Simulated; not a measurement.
# Li2TeH2O (built on the sites of a database entry of LiHO), mode at q = (-0.5, -0.5, 0) of 314.1i cm⁻¹, pattern of space group no. 28: energy from the parent against largest atomic shift, fitted and tested on a withheld row

System: Li2TeH2O (built on the sites of a database entry of LiHO), mode at q = (-0.5, -0.5, 0) of 314.1i cm⁻¹, pattern of space group no. 28, 4 Li, 4 H, 2 O and 2 Te in the cell. Cell as run: a = 4.281, b = 6.003, c = 6.003 Å, angles 90.0, 90.0, 90.0°, 12 atoms. From the study “Li2TeH2O (built on the sites of a database entry of LiHO): following an unstable mode”.

Method: DFT PBEsol, scalar-relativistic, plane waves, PAW. Settings shared by all rows: cutoff 420 eV, Gaussian occupations, smearing width 0.01 eV. Of the 6 patterns followed to their end from this parent, this one ends 0.198 meV/atom above the lowest, P2. Another end point lies within 1 meV/atom; how such a difference moves with mesh and cutoff was not tested. Each path keeps the symmetry of its pattern, so a lower phase may lie along a pattern not tried. Spin-orbit coupling is left out, which can matter for the heavy elements here. A phonon run warned that its eigensolver left some bands unconverged in a pass. The starting cell was built on a prototype and not taken from a measurement, so the phase need not exist.

The table, with one value held back:

```csv
largest atomic shift (Å),energy from the parent (meV/atom)
0,0.000
0.04,?
0.08,-0.232
0.14,-0.659
0.22,-1.369
0.32,-1.958
0.45,-0.901
0.6,4.991
```

Q: Fit the rows given and predict the energy from the parent at largest atomic shift = 0.04 Å.

**Law.** Measured from the parent, where it is zero, the energy is expanded in even powers of the amplitude, as for a mode whose two signs are alike. In symbols, E = c2 u² + c4 u⁴ + c6 u⁶, with energy from the parent in meV/atom.

**Fit.** Least squares on 6 rows gives c2 = -36.8316, c4 = 184.616 and c6 = -121.66.

```csv
largest atomic shift (Å),computed,fit,computed − fit
0.08,-0.232,-0.2282,-0.0038
0.14,-0.659,-0.6519,-0.0071
0.22,-1.369,-1.3640,-0.0050
0.32,-1.958,-1.9663,0.0083
0.45,-0.901,-0.8982,-0.0028
0.6,4.991,4.9907,0.0003
```

The quadratic term is negative, so the parent is unstable along this mode; the fit's minimum lies at u = 0.335 Å, 1.98 meV/atom down.

**Prediction.** At largest atomic shift = 0.04 Å the law predicts -0.0585 meV/atom. The computed value is -0.059 meV/atom, within one unit of its last digit of the prediction. The row lies between zero, where the law vanishes, and the first fitted row, so this is an interpolation. The miss is of the size of the rounding of the printed values.

Measured cost of this study's runs, whether or not they are used above (PBEsol, Li2TeH2O, cutoff 420 eV), all on 8 threads of AMD EPYC 9R45 (Zen 5), shared host:

| run | atoms | k-mesh | q-mesh | runs | wall time |
| --- | --- | --- | --- | --- | --- |
| SCF | 6 | 4×4×4 | – | 1 | 1 s |
| cell relaxation | 6 | 6×6×4 | – | 1 | 4 s |
| cell relaxation | 6 | 8×8×8 | – | 2 | 4.4 to 7.3 s each |
| SCF | 6 | 8×8×8 | – | 1 | 1.8 s |
| DFPT phonons | 6 | 8×8×8 | – | 1 | 11 s |
| DFPT phonons | 6 | 8×8×8 | 4×4×4 | 1 | 5.8 min |
| SCF | 12 | 8×6×6 | – | 8 | 1.4 to 2 s each |

[Logs are printed without paths, hosts, clocks, repeated set-up lines and the standing remarks that a program may print on its own settings, such as how far it seeks lower states.]

[Hosts, paths, dates, database ids (printed as entryN), source tags and the programs' standing remarks are cut or masked in the printed files.]
